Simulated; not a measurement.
# CO on Li(100): change of the work function

How does CO on the bridge site change the work function of Li(100) as the layer fills?

Method: plane-wave DFT, r2SCAN, built-in PAW, in the first sound run; inputs show where later runs differ.

## (1) Starting point

The cell holds 5 atoms: 5 Li. Cell: a = 3.490 Å, b = 3.490 Å, c = 24.980 Å, α = 90.0°, β = 90.0°, γ = 90.0°. Vacuum lies along c.

## (2) The clean slab

The bare slab comes first, as the zero from which every change is counted. The two lowest layers are held at bulk places and the upper ones relax. The dipole correction removes the false field that a one-sided slab makes across the periodic vacuum, so each face gets a flat vacuum level of its own.

The input, input.yaml:

```yaml
crystal:
  lattice:
    - [3.49, 0.0, 0.0]
    - [0.0, 3.49, 0.0]
    - [0.0, 0.0, 24.98]
  atoms:
    - { symbol: Li, position: [0.0, 0.0, 0.3602882306] }
    - { symbol: Li, position: [0.5, 0.5, 0.4301441153] }
    - { symbol: Li, position: [0.0, 0.0, 0.5] }
    - { symbol: Li, position: [0.5, 0.5, 0.5698558847] }
    - { symbol: Li, position: [0.0, 0.0, 0.6397117694] }
kpoints:
  mp_grid: { grid: [9, 9, 1] }
hamiltonian:
  xc: r2scan
scf:
  occupations: { method: fermi_dirac, width: 0.1 }
  convergence: { dr2_threshold: 1.0e-08 }
efield:
  axis: 3
  dipole_correction: true
  ramp_position: 0.97
  ramp_width: 0.06
relax:
  f_tol: 0.02
  max_steps: 60
  constraints: [{ sites: [0, 1] }]
output:
  write_potential: true
  write_density: true
  volumetric_format: npy
```

Started as:

```bash
dft run input.yaml --threads 4 --pin off --max-ram 12288MiB --backend cpu --events-out ev --progress --plain --runs-dir out
```

Numbers of over 12 decimals in the logs are rounded to 6 here.

Log:

```text
Engine: dft, aarch64-unknown-linux-gnu
Pseudopotentials: kind: paw
Pseudopotential: Li, paw, valence charge 3, recommended cutoff 500 eV (meta_gga), Li.paw
Functional definition: r2SCAN
  parameter k0 = 0.174
  parameter k1 = 0.065
  parameter a1 = 4.9479
  exchange = r2scan_x(k0 = k0, k1 = k1, a1 = a1)
  correlation = r2scan_c
Crystal: 5 atoms, lattice volume = 304.259 Å³
Basis set: ecut = 500 eV, 7739 PW (Γ), exchange–correlation on 108×108×768 points (64 copies of the dense FFT grid, shifted against one another)
Bands: 13, of which v1, the nominal top of the filled ones, is band 8 counted from 1 (7 counted from 0)
Symmetry: 8 space group operations
k-points: 15 of 81
Non-local potential: Li, projectors of the file, l = 0: 3, l = 1: 2, l = 2: 1
PAW form: soft (Blöchl's): semilocal exchange-correlation on the pseudo side does not see the compensation charge
PAW one-centre angular grid: Li, 302 points (default); XC on 327 of its mesh's 2665 points in the sphere
Initial density: superposition of atomic densities (neutral atoms: chi_scale 0, normalization atom), corrected by the library's trained network
Initial wavefunctions: pseudopotential atomic-orbital guess
Functional: x = r2scan, c = r2scan; τ floored in thin density (d = 2e-4 eV/Å³)
SCF iter   1: F=—  HF=-1024.995354 eV  |F-HF|=—  |Δ(HF+E_count)|=         —  Δρ=1.41e-3  dr2=3.95e-3  dr2_τ=1.23e-3  ethr=1.77e-3  p=0.000 e·Å  D=1.66e-14 V/Å  ΔV_dip=-0.00 eV  dr2_dipole=3.12e-9  V_vac-E_F(+/−)=2.82/2.82 eV  ⟨swp⟩=7.0  Hψ=1336  notcnv=0
efield: sawtooth ramp at fractional position 0.9700 (set: `efield.ramp_position`, or a place that a band, a saddle search or an elastic batch's reference lends), width 0.0600; the density the first Hamiltonian is built on has a dipole p = 0.000 e·Å; the dipole correction subtracts the counter field D = 1.66e-14 V/Å, which shifts the + side's vacuum level by -0.00 eV against the − side's; the planar-averaged density in the ramp window peaks in size at 9.0e-6 e/Å³
preconditioner: auto → LDOS  [metal: Δε(μ)=0.131 eV  Ē_g=3.638 eV  σ=0.100 eV  W_gap=0.31  n_scr=12 (ndim 8)  ℏωp=4.8 eV  f_vac=0.530  D(μ)=2.03/eV (n_scr^D=8)  β→1.0]
SCF iter   2: F=—  HF=-1025.000116 eV  |F-HF|=—  |Δ(HF+E_count)|=   4.76e-3  Δρ=2.36e-4  dr2=3.26e-4  dr2_τ=3.93e-6  ethr=2.63e-5  p=0.000 e·Å  D=4.47e-6 V/Å  ΔV_dip=-0.00 eV  dr2_dipole=1.98e-10  V_vac-E_F(+/−)=2.90/2.90 eV  ⟨swp⟩=2.0  Hψ=510  notcnv=0
SCF iter   3: F=—  HF=-1025.000320 eV  |F-HF|=—  |Δ(HF+E_count)|=   2.04e-4  Δρ=7.72e-5  dr2=6.32e-5  dr2_τ=7.54e-8  ethr=2.17e-6  p=0.000 e·Å  D=9.68e-7 V/Å  ΔV_dip=-0.00 eV  dr2_dipole=3.17e-9  V_vac-E_F(+/−)=2.92/2.92 eV  ⟨swp⟩=2.9  Hψ=349  notcnv=0
SCF iter   4: F=—  HF=-1025.000383 eV  |F-HF|=—  |Δ(HF+E_count)|=   6.30e-5  Δρ=1.51e-5  dr2=3.59e-6  dr2_τ=1.16e-8  ethr=4.21e-7  p=-0.000 e·Å  D=-2.62e-7 V/Å  ΔV_dip=0.00 eV  dr2_dipole=2.56e-9  V_vac-E_F(+/−)=2.93/2.93 eV  ⟨swp⟩=1.9  Hψ=241  notcnv=0
SCF iter   5: F=—  HF=-1025.000375 eV  |F-HF|=—  |Δ(HF+E_count)|=   8.12e-6  Δρ=3.50e-6  dr2=1.86e-7  dr2_τ=2.20e-10  ethr=2.40e-8  p=0.000 e·Å  D=5.83e-7 V/Å  ΔV_dip=-0.00 eV  dr2_dipole=1.09e-9  V_vac-E_F(+/−)=2.94/2.94 eV  ⟨swp⟩=2.0  Hψ=245  notcnv=0
SCF iter   6: F=—  HF=-1025.000375 eV  |F-HF|=—  |Δ(HF+E_count)|=   1.35e-7  Δρ=7.58e-7  dr2=1.22e-8  dr2_τ=1.61e-11  ethr=1.24e-9  p=-0.000 e·Å  D=-1.77e-7 V/Å  ΔV_dip=0.00 eV  dr2_dipole=2.01e-10  V_vac-E_F(+/−)=2.94/2.94 eV  ⟨swp⟩=1.9  Hψ=242  notcnv=0
SCF iter   7: F=-1025.000375 eV  HF=-1025.000375 eV  |F-HF|=9.19e-10  |Δ(HF+E_count)|=   6.73e-9  Δρ=2.55e-7  dr2=4.93e-10  dr2_τ=1.62e-12  ethr=6.67e-11  p=0.000 e·Å  D=9.30e-8 V/Å  ΔV_dip=-0.00 eV  dr2_dipole=3.79e-11  V_vac-E_F(+/−)=2.94/2.94 eV  ⟨swp⟩=7.0  Hψ=843  notcnv=0
SCF 1 converged in 7 iterations: F = -1025.000375 eV  dr2 = 4.93e-10
  greatest PAW one-centre occupation: 0.999 electrons in one spin orbital (limit 2), on the Li atom at site 2 (counted from 0), in its partial waves of l = 0
relax step   1: F+E_penalty+E_count = -1025.00037487 eV  Δ(F+E_penalty+E_count) = +0.000e0 eV  max|allowed force component| = 1.027e-1 eV/Å  Δτ_max = 0.0000 Å  (7 SCF iters, accepted)
Initial density: handed on by an earlier stage of this run
Initial wavefunctions: those handed on with the density
iter 1 solved again at ethr=6.06e-4 eV; its pass at ethr=3.10e-3 eV (dr2=9.09e-2 eV) is discarded
SCF iter   1: F=—  HF=-1024.980435 eV  |F-HF|=—  |Δ(HF+E_count)|=         —  Δρ=9.81e-4  dr2=9.26e-2  dr2_τ=6.76e-3  ethr=6.06e-4  p=0.000 e·Å  D=6.65e-7 V/Å  ΔV_dip=-0.00 eV  dr2_dipole=2.34e-2  V_vac-E_F(+/−)=2.95/2.95 eV  ⟨swp⟩=1.0  Hψ=1013  notcnv=0
efield: sawtooth ramp at fractional position 0.9700 (set: `efield.ramp_position`, or a place that a band, a saddle search or an elastic batch's reference lends), width 0.0600; the density the first Hamiltonian is built on has a dipole p = 0.000 e·Å; the dipole correction subtracts the counter field D = 6.65e-7 V/Å, which shifts the + side's vacuum level by -0.00 eV against the − side's; the planar-averaged density in the ramp window peaks in size at 1.8e-6 e/Å³
preconditioner: auto → LDOS  [metal: Δε(μ)=0.078 eV  Ē_g=3.674 eV  σ=0.100 eV  W_gap=0.19  n_scr=12 (ndim 8)  ℏωp=4.8 eV  f_vac=0.532  D(μ)=1.97/eV (n_scr^D=8)  β→1.0]
SCF iter   2: F=—  HF=-1025.005718 eV  |F-HF|=—  |Δ(HF+E_count)|=   2.53e-2  Δρ=3.46e-4  dr2=5.46e-3  dr2_τ=2.26e-5  ethr=6.06e-4  p=0.004 e·Å  D=2.40e-3 V/Å  ΔV_dip=-0.06 eV  dr2_dipole=2.39e-3  V_vac-E_F(+/−)=2.88/2.94 eV  ⟨swp⟩=2.3  Hψ=261  notcnv=0
SCF iter   3: F=—  HF=-1025.005618 eV  |F-HF|=—  |Δ(HF+E_count)|=   1.00e-4  Δρ=7.87e-5  dr2=5.07e-5  dr2_τ=4.11e-7  ethr=3.64e-5  p=0.002 e·Å  D=1.20e-3 V/Å  ΔV_dip=-0.03 eV  dr2_dipole=2.63e-6  V_vac-E_F(+/−)=2.91/2.93 eV  ⟨swp⟩=1.5  Hψ=211  notcnv=0
SCF iter   4: F=—  HF=-1025.005630 eV  |F-HF|=—  |Δ(HF+E_count)|=   1.19e-5  Δρ=1.94e-5  dr2=3.22e-6  dr2_τ=6.64e-9  ethr=3.38e-7  p=0.002 e·Å  D=9.29e-4 V/Å  ΔV_dip=-0.02 eV  dr2_dipole=1.12e-8  V_vac-E_F(+/−)=2.91/2.94 eV  ⟨swp⟩=2.0  Hψ=245  notcnv=0
SCF iter   5: F=—  HF=-1025.005619 eV  |F-HF|=—  |Δ(HF+E_count)|=   1.08e-5  Δρ=3.94e-6  dr2=2.66e-7  dr2_τ=3.76e-10  ethr=2.15e-8  p=0.001 e·Å  D=7.54e-4 V/Å  ΔV_dip=-0.02 eV  dr2_dipole=1.28e-7  V_vac-E_F(+/−)=2.92/2.93 eV  ⟨swp⟩=1.9  Hψ=223  notcnv=0
SCF iter   6: F=—  HF=-1025.005619 eV  |F-HF|=—  |Δ(HF+E_count)|=   1.67e-7  Δρ=1.04e-6  dr2=1.79e-8  dr2_τ=2.06e-11  ethr=1.77e-9  p=0.001 e·Å  D=6.59e-4 V/Å  ΔV_dip=-0.02 eV  dr2_dipole=1.13e-9  V_vac-E_F(+/−)=2.92/2.93 eV  ⟨swp⟩=2.0  Hψ=234  notcnv=0
SCF iter   7: F=-1025.005619 eV  HF=-1025.005619 eV  |F-HF|=1.97e-10  |Δ(HF+E_count)|=   1.65e-8  Δρ=2.74e-7  dr2=1.15e-9  dr2_τ=2.49e-12  ethr=6.67e-11  p=0.001 e·Å  D=6.28e-4 V/Å  ΔV_dip=-0.02 eV  dr2_dipole=6.32e-10  V_vac-E_F(+/−)=2.92/2.93 eV  ⟨swp⟩=6.9  Hψ=856  notcnv=0
SCF 2 converged in 7 iterations: F = -1025.005619 eV  dr2 = 1.15e-9
relax step   2: F+E_penalty+E_count = -1025.00561926 eV  Δ(F+E_penalty+E_count) = -5.244e-3 eV  max|allowed force component| = 2.525e-2 eV/Å  Δτ_max = 0.1107 Å  (7 SCF iters, accepted)
SCF iter   1: F=—  HF=-1024.996274 eV  |F-HF|=—  |Δ(HF+E_count)|=         —  Δρ=3.97e-4  dr2=1.61e-2  dr2_τ=1.57e-3  ethr=1.41e-3  p=0.001 e·Å  D=6.28e-4 V/Å  ΔV_dip=-0.02 eV  dr2_dipole=4.64e-3  V_vac-E_F(+/−)=2.93/2.94 eV  ⟨swp⟩=2.1  Hψ=551  notcnv=0
efield: sawtooth ramp at fractional position 0.9700 (set: `efield.ramp_position`, or a place that a band, a saddle search or an elastic batch's reference lends), width 0.0600; the density the first Hamiltonian is built on has a dipole p = 0.001 e·Å; the dipole correction subtracts the counter field D = 6.28e-4 V/Å, which shifts the + side's vacuum level by -0.02 eV against the − side's; the planar-averaged density in the ramp window peaks in size at 1.9e-6 e/Å³
preconditioner: auto → LDOS  [metal: Δε(μ)=0.068 eV  Ē_g=3.684 eV  σ=0.100 eV  W_gap=0.17  n_scr=12 (ndim 8)  ℏωp=4.8 eV  f_vac=0.532  D(μ)=1.98/eV (n_scr^D=8)  β→1.0]
SCF iter   2: F=—  HF=-1025.006305 eV  |F-HF|=—  |Δ(HF+E_count)|=   1.00e-2  Δρ=1.62e-4  dr2=2.00e-3  dr2_τ=4.69e-6  ethr=1.07e-4  p=0.002 e·Å  D=1.48e-3 V/Å  ΔV_dip=-0.04 eV  dr2_dipole=9.21e-4  V_vac-E_F(+/−)=2.90/2.93 eV  ⟨swp⟩=2.0  Hψ=367  notcnv=0
SCF iter   3: F=—  HF=-1025.006231 eV  |F-HF|=—  |Δ(HF+E_count)|=   7.35e-5  Δρ=3.52e-5  dr2=1.11e-5  dr2_τ=1.73e-7  ethr=1.33e-5  p=0.001 e·Å  D=8.32e-4 V/Å  ΔV_dip=-0.02 eV  dr2_dipole=1.12e-6  V_vac-E_F(+/−)=2.91/2.93 eV  ⟨swp⟩=1.0  Hψ=195  notcnv=0
SCF iter   4: F=—  HF=-1025.006235 eV  |F-HF|=—  |Δ(HF+E_count)|=   3.57e-6  Δρ=8.66e-6  dr2=2.46e-6  dr2_τ=2.62e-9  ethr=7.39e-8  p=0.001 e·Å  D=6.09e-4 V/Å  ΔV_dip=-0.02 eV  dr2_dipole=5.25e-7  V_vac-E_F(+/−)=2.91/2.93 eV  ⟨swp⟩=2.0  Hψ=242  notcnv=0
SCF iter   5: F=—  HF=-1025.006225 eV  |F-HF|=—  |Δ(HF+E_count)|=   9.54e-6  Δρ=1.83e-6  dr2=1.69e-7  dr2_τ=1.73e-10  ethr=1.64e-8  p=0.001 e·Å  D=5.31e-4 V/Å  ΔV_dip=-0.01 eV  dr2_dipole=1.25e-7  V_vac-E_F(+/−)=2.91/2.93 eV  ⟨swp⟩=1.5  Hψ=205  notcnv=0
SCF iter   6: F=-1025.006225 eV  HF=-1025.006225 eV  |F-HF|=3.41e-9  |Δ(HF+E_count)|=   2.77e-8  Δρ=7.78e-7  dr2=8.48e-9  dr2_τ=1.36e-11  ethr=6.67e-11  p=0.001 e·Å  D=4.83e-4 V/Å  ΔV_dip=-0.01 eV  dr2_dipole=2.54e-9  V_vac-E_F(+/−)=2.91/2.93 eV  ⟨swp⟩=6.2  Hψ=926  notcnv=0
SCF 3 converged in 6 iterations: F = -1025.006225 eV  dr2 = 8.48e-9
relax step   3: F+E_penalty+E_count = -1025.00622527 eV  Δ(F+E_penalty+E_count) = -6.060e-4 eV  max|allowed force component| = 7.040e-3 eV/Å  Δτ_max = 0.0351 Å  (6 SCF iters, accepted)
NSCF: frozen V_eff on 15 k-points
the band table was solved once a step of the walk had ended and its energy, with any forces and stress, was formed, with the checks that follow a solve (1709 applications of the Hamiltonian). They found nothing against the state; the energy, forces and stress were not computed again (output.eigenvalues in the input reference)
iter 1 solved again at ethr=5.62e-11 eV; its pass at ethr=3.10e-3 eV (dr2=8.43e-9 eV) is discarded
SCF iter   1: F=—  HF=-1025.006225 eV  |F-HF|=—  |Δ(HF+E_count)|=         —  Δρ=7.78e-7  dr2=8.48e-9  dr2_τ=1.36e-11  ethr=5.62e-11  p=0.001 e·Å  D=4.83e-4 V/Å  ΔV_dip=-0.01 eV  dr2_dipole=2.54e-9  V_vac-E_F(+/−)=2.91/2.93 eV  ⟨swp⟩=1.0  Hψ=1152  notcnv=0
efield: sawtooth ramp at fractional position 0.9700 (kept from the solve that this one continues, or follows in the run), width 0.0600; the density the first Hamiltonian is built on has a dipole p = 0.001 e·Å; the dipole correction subtracts the counter field D = 4.83e-4 V/Å, which shifts the + side's vacuum level by -0.01 eV against the − side's; the planar-averaged density in the ramp window peaks in size at 1.9e-6 e/Å³
preconditioner: auto → LDOS  [metal: Δε(μ)=0.093 eV  Ē_g=3.678 eV  σ=0.100 eV  W_gap=0.22  n_scr=12 (ndim 8)  ℏωp=4.8 eV  f_vac=0.532  D(μ)=1.99/eV (n_scr^D=8)  β→1.0]
SCF iter   2: F=-1025.006225 eV  HF=-1025.006225 eV  |F-HF|=1.05e-9  |Δ(HF+E_count)|=   6.04e-9  Δρ=3.10e-7  dr2=2.28e-9  dr2_τ=8.54e-13  ethr=5.62e-11  p=0.001 e·Å  D=4.71e-4 V/Å  ΔV_dip=-0.01 eV  dr2_dipole=8.14e-11  V_vac-E_F(+/−)=2.92/2.93 eV  ⟨swp⟩=6.8  Hψ=872  notcnv=0
SCF 4 converged in 2 iterations: F = -1025.006225 eV  dr2 = 2.28e-9
NSCF: frozen V_eff on 15 k-points
the band table was solved once a step of the walk had ended and its energy, with any forces and stress, was formed, with the checks that follow a solve (1603 applications of the Hamiltonian). They found nothing against the state; the energy, forces and stress were not computed again (output.eigenvalues in the input reference)
WARN: The output density's exchange-correlation potential varies sharply where the density is thin. Do not read a vacuum level from v_tot or v_xc, or from such a field of the output density. On a cell that repeats whose density bears no net charge and no dipole along the vacuum's axis use v_es (v_loc + v_h of the components); under efield.dipole_correction with no amplitude use v_es + v_field, which holds any externa [...]
SCF converged after 2 iterations
Free energy (F): -1025.006225 eV
Harris-Foulkes:  -1025.006225 eV  (|F-HF|=1.05e-9)
Internal energy: -1024.936420 eV  (E = F + TS)
E sigma→0 (E₀):  -1024.971323 eV
Entropy (-TS):   -0.069805 eV (-13.961 meV/atom)
Fermi energy:    -1.468189 eV
Dipole field:    D = 0.000461 V/Å  (p = 0.000775 e·Å, saw-weighted, corrected)
Work function:   Φ+ = 2.9152 eV   Φ− = 2.9267 eV
Levels:          The Fermi level and band energies are counted from a zero that moves with the ramp; work functions are not
--- Per-component energies (eV) ---
  E_band       = -513.619479
  E_kinetic    = 104.224743
  E_local      = -3693.175356  (includes V_loc(G=0)·N_el)
  E_nonlocal   = -166.753744
  E_hartree    = 1691.935906
  E_xc         = -46.830290
  E_vxc        = -66.816205  (∫ρ·V_xc dr)
  E_paw        = -109.054881  (= ΣΔE_a)
  E_vpaw       = -79.130446  (= ΣTr[D̂ρ^β])
  E_aug_tail   = -0.000500  (compensation charges beyond the density's cutoff)
  E_vtau       = 4.158435  (kinetic-family band-sum trace: ∫τ·v_τ [+ j·A + Jᵃ·Aᵃ] dr)
  E_efield     = 0.000000  (sawtooth field / dipole correction)
  E_vefield    = 0.000388  (∫n·V_field dr)
  E_ewald      = 1194.717702
  E_smearing   = -0.069805  (= −TS)
  E_closure    = 0.000000  (closes the sum)
  Σ components = -1025.006225   (vs F -1025.006225, Δ=0.00e0)
--- Forces (eV/Å), atoms counted from 1 ---
  atom   1  Li    -0.00000000     0.00000000    -0.04714977
  atom   2  Li    -0.00000000     0.00000000     0.05288311
  atom   3  Li     0.00000000     0.00000000    -0.00235449
  atom   4  Li     0.00000000     0.00000000     0.00364857
  atom   5  Li     0.00000000     0.00000000    -0.00703277
  max |Σ_I F_I| component: 5.35e-6 eV/Å
--- Band table (eV; the first three rows and the last of 15) ---
  k-point 0: bands = [... 4 lower, -49.5585, -5.0842, -4.2486, -2.9490, -1.5447, -0.2044, 1.2553, 1.4591, ... 1 higher]
  k-point 1: bands = [... 4 lower, -49.5589, -4.9579, -4.1207, -2.8197, -1.4107, -0.0695, 1.3813, 1.6043, ... 1 higher]
  k-point 2: bands = [... 4 lower, -49.5601, -4.5781, -3.7382, -2.4401, -1.0378, 0.2434, 1.4085, 1.6132, ... 1 higher]
  k-point 14: bands = [... 4 lower, -49.5625, -1.3012, -0.8238, -0.2998, 0.2781, 1.1079, 1.8953, 1.9432, ... 1 higher]
--- Relaxed structure (3 steps of the walk, 3 accepted, 0 SCFs on fresh bases) ---
  F+E_penalty+E_count = -1025.00622527 eV   max|allowed force component| = 7.040e-3 eV/Å
  atoms:
    - { symbol: Li, position: [0.0, 0.0, 0.360288] }
    - { symbol: Li, position: [0.5, 0.5, 0.4301441153] }
    - { symbol: Li, position: [0, 0.0, 0.497013] }
    - { symbol: Li, position: [0.5, 0.5, 0.564167] }
    - { symbol: Li, position: [0, 0.0, 0.637161] }
```

Wall time 16 s (4 threads of Arm Neoverse V1, shared host); peak memory 0.59 GiB; 61 s of CPU time.

Relaxation path:

| step | energy less that of the first step (eV) | largest force component (eV/Å) |
| --- | --- | --- |
| 1 | 0.0000 | 0.1027 |
| 2 | -0.0052 | 0.0252 |
| 3 | -0.0059 | 0.0070 |

The run keeps the 8 symmetry operations that it works with, so distortions that break them were not tested.

The atoms that moved most (Å):

```csv
atom,dx,dy,dz,length
Li4,0.000,0.000,-0.142,0.142
Li3,0.000,0.000,-0.075,0.075
Li5,0.000,0.000,-0.064,0.064
```

Final coordinates:

```xyz
5
Lattice="3.4900 0.0000 0.0000 0.0000 3.4900 0.0000 0.0000 0.0000 24.9800" Properties=species:S:1:pos:R:3
Li    0.0000    0.0000    9.0000
Li    1.7450    1.7450   10.7450
Li    0.0000    0.0000   12.4154
Li    1.7450    1.7450   14.0929
Li    0.0000    0.0000   15.9163
```

This step gave:

```
energy at zero smearing   : -1024.9713 eV
work function, upper face : 2.915 eV
dipole along the normal   : 7.75e-4 e·Å
```

Running mean over 1.745 Å of the planar mean; the ramp of the sawtooth is left out. Electron's electrostatic potential energy less the Fermi level against z:

```
z (Å)  electron's electrostatic potential energy less the Fermi level (eV)
    3                                                                 2.93
    4                                                                 2.93
    5                                                                 2.92
    6                                                                 2.87
    7                                                                 2.55
    8                                                                0.937
    9                                                               -0.858
   10                                                               -0.750
   11                                                               -0.723
   12                                                               -0.763
   13                                                               -0.795
   14                                                               -0.668
   15                                                               -0.562
   16                                                               -0.811
   17                                                                 1.14
   18                                                                 2.58
   19                                                                 2.86
   20                                                                 2.91
   21                                                                 2.91
```

The relaxation took 3 steps and lowered the energy by 0.0059 eV; the largest force on the free atoms ends at 0.0070 eV/Å.

The work function of the upper face is 2.92 eV.

[end of part 1 of 6]

[Logs are printed without paths, hosts, clocks, repeated set-up lines and the standing remarks that a program may print on its own settings, such as how far it seeks lower states.]

[Hosts, paths, dates, database ids (printed as entryN), source tags and the programs' standing remarks are cut or masked in the printed files.]

[Maps of the electrostatic potential energy from the program leave out the sawtooth potential of an applied field or a dipole correction, so their vacuum need not be flat; planar profiles and work functions include it.]
